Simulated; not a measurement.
Computed results, one entry a study.

```
Stretching the linear La chain, moments started antiparallel
1.0
     7.50000    0.00000    0.00000
     0.00000    7.50000    0.00000
     0.00000    0.00000    5.92776
La
2
Direct
  0.50000 0.50000 0.00000
  0.50000 0.50000 0.50000
# method: DFT PBE, plane waves, PAW; relaxation of a chain's period (and 1 further level or step)
# program: unnamed code
# settings of one run: cutoff 420 eV, 1×1×11 k-mesh, Fermi-Dirac occupations, smearing width 0.05 eV, collinear spin, starting moments 1 -1 μB
# cost: 10 runs, 7.7 min in all on 4 threads of Arm Neoverse V2, shared host (the runs of this entry)
# notes: Values taken over the cell’s volume include its vacuum. The program’s warnings: seeded moment not kept. Spin-orbit coupling is left out. Spin-orbit coupling is left out, which matters for the bands of heavy atoms.
# relaxed cell length: 5.928 Å
# conductance at period × 0.88: 3.62 G₀
# conductance at period × 1.0: 4.00 G₀
# conductance at period × 1.13: 4.00 G₀
# conductance at period × 1.3: 3.99 G₀
# absolute moment at period × 0.88: 0 μB
# absolute moment at period × 1.0: 0 μB
# absolute moment at period × 1.3: 0 μB
```

[Logs are printed without paths, hosts, clocks, repeated set-up lines and the standing remarks that a program may print on its own settings, such as how far it seeks lower states.]

[Hosts, paths, dates, database ids (printed as entryN), source tags and the programs' standing remarks are cut or masked in the printed files.]
